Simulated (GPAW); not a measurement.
Records of electronic-structure calculations.

```cif
data_hfses
_symmetry_space_group_name_H-M 'P 1'
_symmetry_Int_Tables_number 1
_cell_length_a 3.7125
_cell_length_b 3.7125
_cell_length_c 17.0198
_cell_angle_alpha 90.000
_cell_angle_beta 90.000
_cell_angle_gamma 120.000
_cell_volume 203.15
loop_
_atom_site_label
_atom_site_type_symbol
_atom_site_fract_x
_atom_site_fract_y
_atom_site_fract_z
_atom_site_occupancy
Se1 Se 0.66667 0.33333 0.41129 1
Hf2 Hf 0.00000 0.00000 0.50692 1
S3 S 0.33333 0.66667 0.58872 1
_calc_subject '1T-HfSSe monolayer: work function by functional and basis'
_calc_method 'GPAW, PAW setups; slab in vacuum (and 2 further levels or steps)'
_calc_program 'GPAW 26.7.0'
_calc_settings_of_one_run 'mode pw, cutoff 400 eV, PBE, k mesh (9, 9), fermi-dirac smearing, smearing width 0.05 eV, nbands 160, dipole on, probe 4.8 Å, vac 7 Å'
_calc_cost '9 runs, 7 min in all on 1 thread of Arm Neoverse V2, shared host (the runs of this entry)'
_calc_notes 'Work functions of a gapped slab move with the place of the Fermi level in the gap; over the runs without a planted fault the highest filled level on the mesh lies 5.74 (revPBE) to 6.17 eV (vdW-DF2) under the upper vacuum level. The layer’s cell and atoms come from the relaxation; spin-orbit coupling and temperature are left out.'
_calc_work_function_upper_and_lower_face_fermi_level_placed_in_the_gap_by_the_smearing '5.405 and 5.426 eV'
_calc_ionisation_energy_from_the_upper_face_highest_filled_level_on_the_mesh '5.81 eV'
_calc_electron_affinity_from_the_upper_face_lowest_empty_kohn_sham_level_on_the_mesh '4.94 eV'
_calc_dipole_along_the_normal '0.00134 e Å'
```

[Logs are printed without paths, hosts, clocks, repeated set-up lines and the standing remarks that a program may print on its own settings, such as how far it seeks lower states.]

[Hosts, paths, dates, database ids (printed as entryN), source tags and the programs' standing remarks are cut or masked in the printed files.]
